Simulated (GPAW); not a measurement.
# Work function of 2H-TiBr2 monolayer at several levels, part 2 of 2

Aim: the work function of both faces of 2H-TiBr2 monolayer, and its spread over functionals and bases. Where a layer proves gapped, the work function hangs on where the smearing puts the Fermi level, and the band edges take its place.

GPAW 26.7.0; GPAW, PAW setups; layer in a repeated cell with vacuum, relaxation of atoms and in-plane cell (the session's first sound run).

So far, upper work function (eV): step 3 (the slab's potential, PBE, GPAW) 3.54; step 4 (self-consistent run: xc = "revPBE") 3.44; step 5 (self-consistent run: xc = "vdW-DF2", GPAW, PAW setups, GPAW) 4.03; step 6 (self-consistent run: xc = "LDA") 3.80; step 7 (OptPBE vdW: xc = "optPBE-vdW", GPAW, PAW setups, GPAW) 3.83.

### 8. Self-consistent run: xc = "RPBE"

Level of this step: GPAW, PAW setups; slab in vacuum (GPAW).

The same geometry under RPBE, to see how far the functional moves the levels against the vacuum.

run.py

```python
import json
import numpy as np
from ase import Atoms
from gpaw import GPAW, PW

slab = Atoms(
    ['Br', 'Ti', 'Br'],
    positions=[
        [0.00000, 2.00138, 9.00000],
        [0.00000, 0.00000, 10.69541],
        [0.00000, 2.00138, 12.39083]],
    cell=[[3.46648, -0.0, 0.0], [-1.73324, 3.00206, 0.0], [0.0, 0.0, 21.3908]],
    pbc=[True, True, False])

slab.calc = GPAW(mode=PW(400), xc='RPBE', kpts={'size': (9, 9, 1), 'gamma': True},
                 occupations={'name': 'fermi-dirac', 'width': 0.05}, nbands='160%',
                 convergence={'density': 1e-05}, maxiter=200,
                 poissonsolver={'dipolelayer': 'xy'},
                 symmetry={'tolerance': 1e-3}, txt='slab.txt')
result = {}
energy = slab.get_potential_energy()
fermi = slab.calc.get_fermi_level()
v = slab.calc.get_electrostatic_potential().mean((0, 1)) - fermi
n = slab.calc.get_pseudo_density().mean((0, 1))
L = slab.cell[2, 2]
z = np.arange(len(v)) * L / len(v)
low, high = slab.positions[:, 2].min(), slab.positions[:, 2].max()
below, above = np.interp([low - 6.8, high + 6.8], z, v)
slopes = [np.interp(x, z, np.gradient(v, z)) for x in (low - 6.8, high + 6.8)]
eps = np.array([[slab.calc.get_eigenvalues(k, s) for k in range(len(slab.calc.get_ibz_k_points()))]
                for s in range(slab.calc.get_number_of_spins())]) - fermi
top, bottom = eps[eps < 0].max(), eps[eps > 0].min()
dipole = slab.get_dipole_moment()[2]
print(f'energy {energy:.4f} eV, Fermi level {fermi:.4f} eV, dipole {dipole:.5f} e A')
print(f'potential 6.8 A off the faces, from the Fermi level: lower {below:.4f} eV, upper {above:.4f} eV')
print(f'slope of the potential there: lower {slopes[0]:.5f}, upper {slopes[1]:.5f} eV/A')
print(f'nearest levels on the mesh: {top:.4f} and {bottom:.4f} eV')
print('magnetic moment', round(slab.get_magnetic_moment(), 3))
result.update(energy=energy, fermi=fermi, dipole=dipole, below=below, above=above, slopes=slopes, edges=[top, bottom],
              z=z.tolist(), v=v.tolist(), n=n.tolist(), positions=slab.positions.tolist(),
              forces=slab.get_forces(apply_constraint=False).tolist(), moments=slab.get_magnetic_moments().tolist())
json.dump(result, open('result.json', 'w'))
```

The run is started by

```sh
$ OMP_NUM_THREADS=1 OPENBLAS_NUM_THREADS=1 python run.py
```

Log:

```text
energy -12.2234 eV, Fermi level -0.2815 eV, dipole 0.00027 e A
potential 6.8 A off the faces, from the Fermi level: lower 3.4464 eV, upper 3.4411 eV
slope of the potential there: lower 0.00001, upper -0.00001 eV/A
nearest levels on the mesh: -0.3552 and 0.4382 eV
magnetic moment 0.0
```

It took 14 s on 1 thread of Intel Xeon Platinum 8375C at 2.90GHz (Ice Lake), shared host; peak memory 0.19 GiB.

This step gave:

```yaml
levels_nearest_the_fermi_level_on_the_mesh: -0.3552, 0.4382 eV from the Fermi level
upper_work_function: 3.441 eV
lower_work_function: 3.446 eV
upper_ionisation_energy: 3.796 eV
```

Table of electrostatic potential energy of an electron (without an applied field's), less the Fermi level, planar mean by z:

| z (Å) | electrostatic potential energy of an electron (without an applied field's), less the Fermi level, planar mean (eV) |
| --- | --- |
| 0 | 3.44 |
| 1 | 3.45 |
| 2 | 3.45 |
| 3 | 3.45 |
| 4 | 3.45 |
| 5 | 3.45 |
| 6 | 3.44 |
| 7 | 3.35 |
| 8 | 1.25 |
| 9 | -17.0 |
| 10 | -5.24 |
| 11 | -11.2 |
| 12 | -10.5 |
| 13 | -3.88 |
| 14 | 3.12 |
| 15 | 3.43 |
| 16 | 3.44 |
| 17 | 3.44 |
| 18 | 3.44 |
| 19 | 3.44 |
| 20 | 3.44 |
| 21 | 3.44 |

The highest filled level lies 0.355 eV under the Fermi level, so the ionisation energy from the upper face is 3.441 + 0.355 = 3.796 eV, against 3.895 eV in the base run.

### 9. Real-space grid: mode = "fd"

A real-space grid is a second complete basis, so it checks the plane-wave result.

run.py, as its differences from that of step 8:

```diff
@@ -3,3 +3,3 @@
 from ase import Atoms
-from gpaw import GPAW, PW
+from gpaw import GPAW
 
@@ -14,3 +14,3 @@
 
-slab.calc = GPAW(mode=PW(400), xc='RPBE', kpts={'size': (9, 9, 1), 'gamma': True},
+slab.calc = GPAW(mode='fd', h=0.18, xc='PBE', kpts={'size': (9, 9, 1), 'gamma': True},
                  occupations={'name': 'fermi-dirac', 'width': 0.05}, nbands='160%',
```

Log:

```text
energy -13.3333 eV, Fermi level -3.5499 eV, dipole 0.00030 e A
potential 6.8 A off the faces, from the Fermi level: lower 3.5525 eV, upper 3.5472 eV
slope of the potential there: lower -0.00000, upper 0.00000 eV/A
nearest levels on the mesh: -0.3555 and 0.4383 eV
magnetic moment 0.0
```

Run time: 51 s. Hardware: 1 thread; peak memory 0.38 GiB.

Numbers from this step:

```
dipole along the normal                    : 3.02e-4 e·Å
levels nearest the Fermi level on the mesh : -0.3555, 0.4383 eV from the Fermi level
upper work function                        : 3.547 eV
lower work function                        : 3.552 eV
upper ionisation energy                    : 3.903 eV
```

The highest filled level lies 0.355 eV under the Fermi level, so the ionisation energy from the upper face is 3.547 + 0.355 = 3.903 eV, against 3.895 eV in the base run.

### 10. Atomic orbitals: mode = "lcao"

Atom-centred orbitals end a few angstrom from the surface, which tests how much the density's tail matters.

run.py, as its differences from that of step 9:

```diff
@@ -14,4 +14,4 @@
 
-slab.calc = GPAW(mode='fd', h=0.18, xc='PBE', kpts={'size': (9, 9, 1), 'gamma': True},
-                 occupations={'name': 'fermi-dirac', 'width': 0.05}, nbands='160%',
+slab.calc = GPAW(mode='lcao', basis='dzp', h=0.18, xc='PBE', kpts={'size': (9, 9, 1), 'gamma': True},
+                 occupations={'name': 'fermi-dirac', 'width': 0.05}, nbands='120%',
                  convergence={'density': 1e-05}, maxiter=200,
```

Log:

```text
energy -12.7794 eV, Fermi level -3.4171 eV, dipole 0.00030 e A
potential 6.8 A off the faces, from the Fermi level: lower 3.4197 eV, upper 3.4145 eV
slope of the potential there: lower -0.00000, upper -0.00000 eV/A
nearest levels on the mesh: -0.3687 and 0.4528 eV
magnetic moment 0.0
```

Elapsed: 50 s, on 1 thread; peak memory 0.25 GiB.

This step gave:

| Item | Value |
| --- | --- |
| dipole along the normal | 3.01e-4 e·Å |
| levels nearest the Fermi level on the mesh | -0.3687, 0.4528 eV from the Fermi level |
| upper work function | 3.414 eV |
| lower work function | 3.420 eV |
| upper ionisation energy | 3.783 eV |

The highest filled level lies 0.369 eV under the Fermi level, so the ionisation energy from the upper face is 3.414 + 0.369 = 3.783 eV, against 3.895 eV in the base run.

### 11. The ladder

Times are for 1 thread of Intel Xeon Platinum 8375C at 2.90GHz (Ice Lake), shared host. Results by setting:

| no. | run | upper ionisation energy (eV) | time | memory (GiB) |
| --- | --- | --- | --- | --- |
| 1 | pw | 3.895 | 13 s | 0.19 |
| 2 | revPBE | 3.793 | 14 s | 0.19 |
| 3 | vdW DF2 | 4.370 | 24 s | 0.32 |
| 4 | LDA | 4.151 | 12 s | 0.18 |
| 5 | optPBE vdW | 4.176 | 24 s | 0.32 |
| 6 | RPBE | 3.796 | 14 s | 0.19 |
| 7 | fd | 3.903 | 51 s | 0.38 |
| 8 | lcao | 3.783 | 50 s | 0.25 |

### 12. Side by side

Results and costs are gathered.

This step: comparison of work functions, dipole and cost (GPAW 26.7.0).

Ladder, by row:

| step | code | work function, upper (eV) | work function, lower (eV) | dipole (e Å) | wall time (s) | peak memory (GiB) | threads |
| --- | --- | --- | --- | --- | --- | --- | --- |
| pw | GPAW | 3.54 | 3.545 | 2.70e-4 | 13.28 | 0.19 | 1 |
| revPBE | GPAW | 3.436 | 3.441 | 2.70e-4 | 14.2 | 0.19 | 1 |
| vdW-DF2 | GPAW | 4.033 | 4.039 | 2.70e-4 | 23.5 | 0.32 | 1 |
| LDA | GPAW | 3.802 | 3.807 | 2.69e-4 | 12.22 | 0.18 | 1 |
| optPBE-vdW | GPAW | 3.83 | 3.836 | 2.70e-4 | 23.98 | 0.32 | 1 |
| RPBE | GPAW | 3.441 | 3.446 | 2.70e-4 | 13.92 | 0.19 | 1 |
| fd | GPAW | 3.547 | 3.552 | 3.02e-4 | 51.34 | 0.38 | 1 |
| lcao | GPAW | 3.414 | 3.42 | 3.01e-4 | 50.09 | 0.25 | 1 |

### 13. A changed run

One more run, with changed settings.

This step: GPAW, PAW setups; slab in vacuum (GPAW 26.7.0).

run.py, as its differences from that of step 10:

```diff
@@ -3,3 +3,4 @@
 from ase import Atoms
-from gpaw import GPAW
+from gpaw import GPAW, PW
+from gpaw.external import ConstantElectricField
 
@@ -12,8 +13,8 @@
     cell=[[3.46648, -0.0, 0.0], [-1.73324, 3.00206, 0.0], [0.0, 0.0, 21.3908]],
-    pbc=[True, True, False])
+    pbc=[True, True, True])
 
-slab.calc = GPAW(mode='lcao', basis='dzp', h=0.18, xc='PBE', kpts={'size': (9, 9, 1), 'gamma': True},
-                 occupations={'name': 'fermi-dirac', 'width': 0.05}, nbands='120%',
-                 convergence={'density': 1e-05}, maxiter=200,
-                 poissonsolver={'dipolelayer': 'xy'},
+slab.calc = GPAW(mode=PW(400), xc='PBE', kpts={'size': (9, 9, 1), 'gamma': True},
+                 occupations={'name': 'fermi-dirac', 'width': 0.05}, nbands='160%',
+                 convergence={'density': 1e-05}, maxiter=75,
+                 external=ConstantElectricField(0.1, [0, 0, 1]),
                  symmetry={'tolerance': 1e-3}, txt='slab.txt')
```

Log:

```text
energy -13.2180 eV, Fermi level -0.3844 eV, dipole 0.03932 e A
potential 6.8 A off the faces, from the Fermi level: lower 3.6142 eV, upper 3.4736 eV
slope of the potential there: lower 0.03197, upper 0.03195 eV/A
nearest levels on the mesh: -0.3545 and 0.4371 eV
magnetic moment 0.0
```

It took 40 s on 1 thread; peak memory 0.27 GiB.

The run finished. A setting was moved off its sound value on purpose, so it serves as a test and not as the result.

The fault put into the input: a field without a dipole layer in a repeating cell (field = 0.1, dipole = false and pbc_z = true).

Side by side:

| quantity | this run | sound run | difference |
| --- | --- | --- | --- |
| dipole along the normal (e·Å) | 0.039317 | 2.699e-4 | 0.0390 |

One result that differs is the dipole along the normal, 0.0393 e·Å against 2.7e-4 e·Å.

### 14. What came out

| Property | Result |
| --- | --- |
| work function, upper and lower face (Fermi level placed in the gap by the smearing) | 3.540 and 3.545 eV |
| ionisation energy from the upper face (highest filled level on the mesh) | 3.89 eV |
| electron affinity from the upper face (lowest empty Kohn-Sham level on the mesh) | 3.10 eV |
| dipole along the normal | 2.7e-4 e Å |

With plane waves and PBE the ionisation energy from the upper face is 3.89 eV and the Kohn-Sham electron affinity 3.10 eV. The levels nearest the Fermi level on the mesh lie 0.792 eV apart, so the slab is gapped there: the smearing puts the Fermi level inside the gap, and from either face the ionisation energy is the work function plus 0.35 eV. Both are Kohn-Sham levels on the mesh, and semilocal gaps are too small, so the affinity tends to come out too large and the ionisation energy too small. Work functions of a gapped slab move with the place of the Fermi level in the gap; over the runs without a planted fault the highest filled level on the mesh lies 3.78 (lcao) to 4.37 eV (vdW-DF2) under the upper vacuum level. The starting lattice was a guess from atomic radii; the relaxation moved it by -4 %. The small printed dipole stands for a step of -4.7 meV from the lower to the upper face, and the probes find -5.3 meV; values this small are near the numerical noise of both. The layer's cell and atoms come from the relaxation; spin-orbit coupling and temperature are left out.

[Logs are printed without paths, hosts, clocks, repeated set-up lines and the standing remarks that a program may print on its own settings, such as how far it seeks lower states.]

[Hosts, paths, dates, database ids (printed as entryN), source tags and the programs' standing remarks are cut or masked in the printed files.]
